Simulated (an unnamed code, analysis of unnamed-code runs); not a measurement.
# monolayer SnSe2 with Sn_Se, part 2 of 3

We look for the structure, spin, formation energy and gap states of neutral Sn_Se in monolayer SnSe2. Model: a cell of 27 host atoms with 1 Se taken out and 1 Sn put in.

unnamed code; plane-wave PAW DFT, PBEsol and LDA; supercells relaxed in a periodic cell with vacuum, the primitive cell and the final single points with the Coulomb interaction cut along the normal.

So far. Step 4 (Band edges against the vacuum level): The band edges were searched for over the zone, on the density of this mesh. The valence top lies 5.98 eV and the conduction bottom 5.24 eV below the vacuum level: a gap of 0.74 eV.

## (5) Relaxing the neutral defect

Level of this step: plane-wave PAW DFT, PBEsol, fully periodic cell with vacuum; relaxation of a defect in a monolayer at fixed charge, a uniform background where charged (unnamed code).

Atoms start from random displacements, so no symmetry is imposed. The relaxation runs in a plain periodic cell, 17 Å high against 33 Å with the cut-off, with 14 Å between the perfect sheet and its image; that is cheaper, but a defect with a dipole feels the field of its images there.

Contents of q0.relax_smeared/input.yaml:

```yaml
crystal:
  lattice:
    - [11.41209814, 0.0, 0.0]
    - [-5.70604907, 9.8831669, 0.0]
    - [0.0, 0.0, 17.0]
  atoms:
    - { symbol: Sn, position: [0.11111111, 0.22222222, 0.5] }
    - { symbol: Se, position: [0.0, 0.0, 0.59332096] }
    - { symbol: Se, position: [0.22222222, 0.11111111, 0.40667904] }
    - { symbol: Sn, position: [0.11111111, 0.55555556, 0.5] }
    - { symbol: Se, position: [0.0, 0.33333333, 0.59332096] }
    - { symbol: Se, position: [0.22222222, 0.44444444, 0.40667904] }
    - { symbol: Sn, position: [0.11111111, 0.88888889, 0.5] }
    - { symbol: Se, position: [0.0, 0.66666667, 0.59332096] }
    - { symbol: Se, position: [0.22222222, 0.77777778, 0.40667904] }
    - { symbol: Sn, position: [0.44444444, 0.22222222, 0.5] }
    - { symbol: Se, position: [0.33333333, 0.0, 0.59332096] }
    - { symbol: Se, position: [0.55555556, 0.11111111, 0.40667904] }
    - { symbol: Sn, position: [0.44444444, 0.55555556, 0.5] }
    - { symbol: Se, position: [0.33333333, 0.33333333, 0.59332096] }
    - { symbol: Sn, position: [0.55555556, 0.44444444, 0.40667904] }
    - { symbol: Sn, position: [0.44444444, 0.88888889, 0.5] }
    - { symbol: Se, position: [0.33333333, 0.66666667, 0.59332096] }
    - { symbol: Se, position: [0.55555556, 0.77777778, 0.40667904] }
    - { symbol: Sn, position: [0.77777778, 0.22222222, 0.5] }
    - { symbol: Se, position: [0.66666667, 0.0, 0.59332096] }
    - { symbol: Se, position: [0.88888889, 0.11111111, 0.40667904] }
    - { symbol: Sn, position: [0.77777778, 0.55555556, 0.5] }
    - { symbol: Se, position: [0.66666667, 0.33333333, 0.59332096] }
    - { symbol: Se, position: [0.88888889, 0.44444444, 0.40667904] }
    - { symbol: Sn, position: [0.77777778, 0.88888889, 0.5] }
    - { symbol: Se, position: [0.66666667, 0.66666667, 0.59332096] }
    - { symbol: Se, position: [0.88888889, 0.77777778, 0.40667904] }
basis:
  ecutwfc: 420
  xc_grid: 2
hamiltonian:
  xc: pbesol
kpoints:
  mp_grid: { grid: [2, 2, 1] }
scf:
  occupations: { method: fermi_dirac, width: 0.01 }
  max_iter: 100
output:
  forces: true
relax:
  f_tol: 0.02
  max_steps: 80
  random_displacement: { amplitude: 0.03, seed: 4683 }
```

Command:

```sh
$ dft run input.yaml --threads 4 --pin off --max-ram 10362MiB --backend cpu --events-out ev --progress --plain --runs-dir out
```

Numbers of over 12 decimals in the logs are rounded to 6 here.

The log of the run:

```text
[...]
Crystal: 27 atoms, lattice volume = 1917.390 Å³
Basis set: ecut = 420 eV, 37419 PW (Γ), exchange–correlation on 160×160×240 points (8 copies of the dense FFT grid, shifted against one another)
Bands: 248, of which v1, the nominal top of the filled ones, is band 206 counted from 1 (205 counted from 0)
Symmetry: 1 space group operations
k-points: 4
[...]
SCF iter   1: F=—  HF=-151714.969272 eV  |F-HF|=—  |Δ(HF+E_count)|=         —  Δρ=3.14e-3  dr2=5.99e-1  ethr=1.77e-3  ⟨swp⟩=8.0  Hψ=4203  notcnv=0  defer=66
[...]
SCF iter  15: F=-151714.874306 eV  HF=-151714.874309 eV  |F-HF|=3.53e-6  |Δ(HF+E_count)|=   2.43e-7  Δρ=7.83e-6  dr2=4.53e-6  ethr=2.43e-9  ⟨swp⟩=4.0  Hψ=2675  notcnv=0
SCF 1 converged in 15 iterations: F = -151714.874306 eV  dr2 = 4.53e-6
[...]
relax step   1: F+E_penalty+E_count = -151714.87430574 eV  Δ(F+E_penalty+E_count) = +0.000e0 eV  max|allowed force component| = 3.351e0 eV/Å  Δτ_max = 0.0000 Å  (15 SCF iters, dr2 threshold 1.00e-5 eV, accepted)
[...]
relax step   2: F+E_penalty+E_count = -151715.73614039 eV  Δ(F+E_penalty+E_count) = -8.618e-1 eV  max|allowed force component| = 1.364e0 eV/Å  Δτ_max = 0.1949 Å  (8 SCF iters, dr2 threshold 1.00e-4 eV, accepted)
relax step   3: F+E_penalty+E_count = -151716.02071966 eV  Δ(F+E_penalty+E_count) = -2.846e-1 eV  max|allowed force component| = 4.519e-1 eV/Å  Δτ_max = 0.1946 Å  (7 SCF iters, dr2 threshold 1.00e-4 eV, accepted)
relax step   4: F+E_penalty+E_count = -151716.09735485 eV  Δ(F+E_penalty+E_count) = -7.664e-2 eV  max|allowed force component| = 1.459e-1 eV/Å  Δτ_max = 0.1280 Å  (6 SCF iters, dr2 threshold 2.24e-5 eV, accepted)
relax step   5: F+E_penalty+E_count = -151716.09430666 eV  Δ(F+E_penalty+E_count) = +3.048e-3 eV  max|allowed force component| = 1.710e-1 eV/Å  Δτ_max = 0.1193 Å  (7 SCF iters, dr2 threshold 2.22e-6 eV, rejected (line search))
relax step   6: F+E_penalty+E_count = -151716.11184970 eV  Δ(F+E_penalty+E_count) = -1.449e-2 eV  max|allowed force component| = 4.136e-2 eV/Å  Δτ_max = 0.0582 Å  (9 SCF iters, accepted)
relax step   7: F+E_penalty+E_count = -151716.11722190 eV  Δ(F+E_penalty+E_count) = -5.372e-3 eV  max|allowed force component| = 9.098e-2 eV/Å  Δτ_max = 0.1000 Å  (9 SCF iters, accepted)
relax step   8: F+E_penalty+E_count = -151716.12516605 eV  Δ(F+E_penalty+E_count) = -7.944e-3 eV  max|allowed force component| = 1.448e-1 eV/Å  Δτ_max = 0.1132 Å  (8 SCF iters, dr2 threshold 6.65e-7 eV, accepted)
relax step   9: F+E_penalty+E_count = -151716.15242716 eV  Δ(F+E_penalty+E_count) = -2.726e-2 eV  max|allowed force component| = 1.790e-1 eV/Å  Δτ_max = 0.1971 Å  (7 SCF iters, dr2 threshold 2.10e-5 eV, accepted)
relax step  10: F+E_penalty+E_count = -151716.18987116 eV  Δ(F+E_penalty+E_count) = -3.744e-2 eV  max|allowed force component| = 1.975e-1 eV/Å  Δτ_max = 0.1943 Å  (6 SCF iters, dr2 threshold 3.20e-5 eV, accepted)
relax step  11: F+E_penalty+E_count = -151716.25425350 eV  Δ(F+E_penalty+E_count) = -6.438e-2 eV  max|allowed force component| = 1.415e-1 eV/Å  Δτ_max = 0.1944 Å  (6 SCF iters, dr2 threshold 3.90e-5 eV, accepted)
relax step  12: F+E_penalty+E_count = -151716.32736088 eV  Δ(F+E_penalty+E_count) = -7.311e-2 eV  max|allowed force component| = 2.817e-1 eV/Å  Δτ_max = 0.1957 Å  (7 SCF iters, dr2 threshold 1.03e-5 eV, accepted)
relax step  13: F+E_penalty+E_count = -151716.38596427 eV  Δ(F+E_penalty+E_count) = -5.860e-2 eV  max|allowed force component| = 1.287e-1 eV/Å  Δτ_max = 0.2000 Å  (7 SCF iters, dr2 threshold 4.07e-5 eV, accepted)
relax step  14: F+E_penalty+E_count = -151716.39919661 eV  Δ(F+E_penalty+E_count) = -1.323e-2 eV  max|allowed force component| = 2.385e-1 eV/Å  Δτ_max = 0.1424 Å  (8 SCF iters, dr2 threshold 3.46e-6 eV, accepted)
relax step  15: F+E_penalty+E_count = -151716.41405887 eV  Δ(F+E_penalty+E_count) = -1.486e-2 eV  max|allowed force component| = 9.946e-2 eV/Å  Δτ_max = 0.0473 Å  (6 SCF iters, dr2 threshold 1.19e-5 eV, accepted)
relax step  16: F+E_penalty+E_count = -151716.40118114 eV  Δ(F+E_penalty+E_count) = +1.288e-2 eV  max|allowed force component| = 1.380e-1 eV/Å  Δτ_max = 0.2000 Å  (9 SCF iters, dr2 threshold 1.72e-6 eV, rejected (line search))
relax step  17: F+E_penalty+E_count = -151716.42566448 eV  Δ(F+E_penalty+E_count) = -1.161e-2 eV  max|allowed force component| = 8.285e-2 eV/Å  Δτ_max = 0.0947 Å  (11 SCF iters, accepted)
relax step  18: F+E_penalty+E_count = -151716.42968986 eV  Δ(F+E_penalty+E_count) = -4.025e-3 eV  max|allowed force component| = 1.142e-1 eV/Å  Δτ_max = 0.0954 Å  (8 SCF iters, dr2 threshold 1.19e-6 eV, accepted)
relax step  19: F+E_penalty+E_count = -151716.43537639 eV  Δ(F+E_penalty+E_count) = -5.687e-3 eV  max|allowed force component| = 7.434e-2 eV/Å  Δτ_max = 0.0180 Å  (4 SCF iters, dr2 threshold 9.06e-6 eV, accepted)
relax step  20: F+E_penalty+E_count = -151716.42574647 eV  Δ(F+E_penalty+E_count) = +9.630e-3 eV  max|allowed force component| = 1.619e-1 eV/Å  Δτ_max = 0.0562 Å  (6 SCF iters, dr2 threshold 2.34e-6 eV, rejected (line search))
relax step  21: F+E_penalty+E_count = -151716.43895414 eV  Δ(F+E_penalty+E_count) = -3.578e-3 eV  max|allowed force component| = 2.199e-2 eV/Å  Δτ_max = 0.0269 Å  (7 SCF iters, accepted)
relax step  22: F+E_penalty+E_count = -151716.43958773 eV  Δ(F+E_penalty+E_count) = -6.336e-4 eV  max|allowed force component| = 3.426e-2 eV/Å  Δτ_max = 0.0538 Å  (8 SCF iters, accepted)
[...]
relax step  23: F+E_penalty+E_count = -151716.44042931 eV  Δ(F+E_penalty+E_count) = -8.416e-4 eV  max|allowed force component| = 1.296e-2 eV/Å  Δτ_max = 0.0117 Å  (6 SCF iters, accepted)
SCF converged after 6 iterations
Free energy (F): -151716.440429 eV
[...]
Internal energy: -151716.439571 eV  (E = F + TS)
E sigma→0 (E₀):  -151716.440000 eV
Entropy (-TS):   -0.000859 eV (-0.032 meV/atom)
Fermi energy:    0.152586 eV
[...]
--- Forces (eV/Å), atoms counted from 1 ---
  atom   1  Sn     0.00294880     0.00414099     0.00648866
  atom   2  Se     0.00353154     0.00219209    -0.00314391
  atom   3  Se     0.00018643    -0.00037389     0.00254580
  atom   4  Sn     0.00250674     0.00674794    -0.00269951
  atom   5  Se     0.00106464     0.00135758    -0.00855279
  atom   6  Se     0.00014793     0.00275204    -0.00221337
  atom   7  Sn     0.00306304    -0.00360569     0.00416769
  atom   8  Se    -0.00253546     0.00445494     0.00078012
  atom   9  Se     0.00245447    -0.00295012    -0.00249552
  atom  10  Sn     0.00218878    -0.00228999    -0.00067817
  atom  11  Se    -0.00527924     0.00347369     0.00032172
  atom  12  Se     0.00362707    -0.00318158     0.00121191
  atom  13  Sn    -0.00235381    -0.00403531     0.00396406
  atom  14  Se     0.00460360     0.00060769    -0.00033820
  atom  15  Sn    -0.00930958    -0.00789520    -0.00035911
  atom  16  Sn    -0.00548512    -0.00773120     0.00199089
  atom  17  Se     0.00664228    -0.00207341    -0.00021472
  atom  18  Se    -0.00451081     0.00487021     0.00234039
  atom  19  Sn    -0.00360961     0.00649519    -0.00185414
  atom  20  Se     0.00076565    -0.00213057    -0.00705857
  atom  21  Se    -0.00106273     0.00257756     0.00096808
  atom  22  Sn     0.00391364    -0.00283136     0.00380536
  atom  23  Se    -0.01295767     0.00903932    -0.00860582
  atom  24  Se     0.00789994    -0.00135268     0.00433076
  atom  25  Sn     0.00444007    -0.01104824     0.00163843
  atom  26  Se    -0.00239081     0.00251484    -0.00002819
  atom  27  Se    -0.00050165     0.00028297     0.00367942
  max |Σ_I F_I| component: 1.19e-5 eV/Å
--- Relaxed structure (23 steps of the walk, 20 accepted, 0 SCFs on fresh bases) ---
  F+E_penalty+E_count = -151716.44042931 eV   max|allowed force component| = 1.296e-2 eV/Å
  atoms:
    - { symbol: Sn, position: [0.109095, 0.222803, 0.500311] }
    - { symbol: Se, position: [-0.001874, 0.000381, 0.594603] }
    - { symbol: Se, position: [0.215943, 0.116622, 0.404369] }
    - { symbol: Sn, position: [0.101650, 0.558741, 0.500505] }
    - { symbol: Se, position: [0.000636, 0.336384, 0.592989] }
    - { symbol: Se, position: [0.230481, 0.454874, 0.413144] }
    - { symbol: Sn, position: [0.104246, 0.894839, 0.494055] }
    - { symbol: Se, position: [-0.010869, 0.669351, 0.589655] }
    - { symbol: Se, position: [0.218934, 0.780224, 0.406478] }
    - { symbol: Sn, position: [0.446781, 0.238260, 0.506243] }
    - { symbol: Se, position: [0.329792, 0.010344, 0.589428] }
    - { symbol: Se, position: [0.573181, 0.104657, 0.393480] }
    - { symbol: Sn, position: [0.426258, 0.572438, 0.522627] }
    - { symbol: Se, position: [0.328141, 0.340417, 0.600351] }
    - { symbol: Sn, position: [0.632049, 0.371428, 0.366800] }
    - { symbol: Sn, position: [0.440413, 0.897845, 0.500232] }
    - { symbol: Se, position: [0.315561, 0.683952, 0.602459] }
    - { symbol: Se, position: [0.544171, 0.768440, 0.413128] }
    - { symbol: Sn, position: [0.779132, 0.219984, 0.499903] }
    - { symbol: Se, position: [0.662336, -0.001714, 0.592889] }
    - { symbol: Se, position: [0.888505, 0.110317, 0.407582] }
    - { symbol: Sn, position: [0.761339, 0.552206, 0.506823] }
    - { symbol: Se, position: [0.677618, 0.321454, 0.600713] }
    - { symbol: Se, position: [0.896439, 0.426053, 0.393228] }
    - { symbol: Sn, position: [0.776055, 0.889902, 0.500214] }
    - { symbol: Se, position: [0.658427, 0.669976, 0.600113] }
    - { symbol: Se, position: [0.882152, 0.782661, 0.404425] }
```

It took 12 min on 4 threads of Arm Neoverse V1, shared host; peak memory 7.5 GiB.

In the next tables energies count from the displaced start, and moves from the positions in the input.

Step by step (22 of 23):

| step | energy less that of the first step (eV) | largest force component (eV/Å) |
| --- | --- | --- |
| 1 | 0.0000 | 3.3505 |
| 2 | -0.8618 | 1.3637 |
| 3 | -1.1464 | 0.4519 |
| 4 | -1.2230 | 0.1459 |
| 5 | -1.2200 | 0.1710 |
| 6 | -1.2375 | 0.0414 |
| 7 | -1.2429 | 0.0910 |
| 8 | -1.2509 | 0.1448 |
| 9 | -1.2781 | 0.1790 |
| 10 | -1.3156 | 0.1975 |
| 11 | -1.3799 | 0.1415 |
| 13 | -1.5117 | 0.1287 |
| 14 | -1.5249 | 0.2385 |
| 15 | -1.5398 | 0.0995 |
| 16 | -1.5269 | 0.1380 |
| 17 | -1.5514 | 0.0829 |
| 18 | -1.5554 | 0.1142 |
| 19 | -1.5611 | 0.0743 |
| 20 | -1.5514 | 0.1619 |
| 21 | -1.5646 | 0.0220 |
| 22 | -1.5653 | 0.0343 |
| 23 | -1.5661 | 0.0130 |

Relaxation steps 5, 16, 20 were tried and not accepted.

The atoms that moved most (Å, from the sites as typed, ahead of the random displacement, the mean shift of all atoms taken out):

| atom | dx | dy | dz | length |
| --- | --- | --- | --- | --- |
| Sn15 | 1.294 | -0.719 | -0.676 | 1.627 |
| Sn13 | -0.300 | 0.169 | 0.387 | 0.518 |
| Se17 | -0.297 | 0.173 | 0.157 | 0.378 |
| Se24 | 0.195 | -0.179 | -0.227 | 0.349 |
| Se12 | 0.242 | -0.061 | -0.222 | 0.334 |
| Se23 | 0.197 | -0.115 | 0.128 | 0.261 |
| Sn22 | -0.164 | -0.030 | 0.118 | 0.205 |
| Sn10 | -0.061 | 0.161 | 0.108 | 0.203 |

Final coordinates:

```xyz
27
Lattice="11.4121 0.0000 0.0000 -5.7060 9.8832 0.0000 0.0000 0.0000 17.0000" Properties=species:S:1:pos:R:3
Sn   -0.0263    2.2020    8.5053
Se   -0.0236    0.0038   10.1083
Se    1.7989    1.1526    6.8743
Sn   -2.0282    5.5221    8.5086
Se   -1.9122    3.3245   10.0808
Se    0.0347    4.4956    7.0234
Sn   -3.9163    8.8438    8.3989
Se   -3.9434    6.6153   10.0241
Se   -1.9535    7.7111    6.9101
Sn    3.7392    2.3548    8.6061
Se    3.7046    0.1022   10.0203
Se    5.9440    1.0343    6.6892
Sn    1.5981    5.6575    8.8847
Se    1.8023    3.3644   10.2060
Sn    5.0936    3.6709    6.2356
Sn   -0.0971    8.8736    8.5039
Se   -0.3015    6.7596   10.2418
Se    1.8254    7.5946    7.0232
Sn    7.6363    2.1741    8.4983
Se    7.5684   -0.0169   10.0791
Se    9.5102    1.0903    6.9289
Sn    5.5376    5.4575    8.6160
Se    5.8988    3.1770   10.2121
Se    7.7992    4.2108    6.6849
Sn    3.7786    8.7951    8.5036
Se    3.6911    6.6215   10.2019
Se    5.6013    7.7352    6.8752
```

The atoms nearest to the centre after the run:

| atom | distance (Å) |
| --- | --- |
| Sn15 | 1.626 |
| Sn10 | 2.650 |
| Sn22 | 2.653 |
| Sn13 | 3.217 |
| Se18 | 3.766 |
| Se6 | 3.772 |
| Se27 | 3.795 |
| Se3 | 3.810 |

All neutral relaxations:

| moment (μB) | filling | outcome | structures computed | largest displacement from the input (Å) | added thickness (Å) | time |
| --- | --- | --- | --- | --- | --- | --- |
| 0 | fixed | not converged | - | - | - | 3.5 min |
| 0 | smeared | converged | 23 | 1.63 | 0.83 | 12 min |

With the common shift of the atoms taken out, the largest displacement is 1.63 Å, and the sheet with its defect is 0.83 Å thicker than the perfect one.

[end of part 2 of 3]

[Logs are printed without paths, hosts, clocks, repeated set-up lines and the standing remarks that a program may print on its own settings, such as how far it seeks lower states.]

[Hosts, paths, dates, database ids (printed as entryN), source tags and the programs' standing remarks are cut or masked in the printed files.]

[Maps of the electrostatic potential energy from the unnamed code leave out the sawtooth potential of an applied field or a dipole correction, so their vacuum need not be flat.]
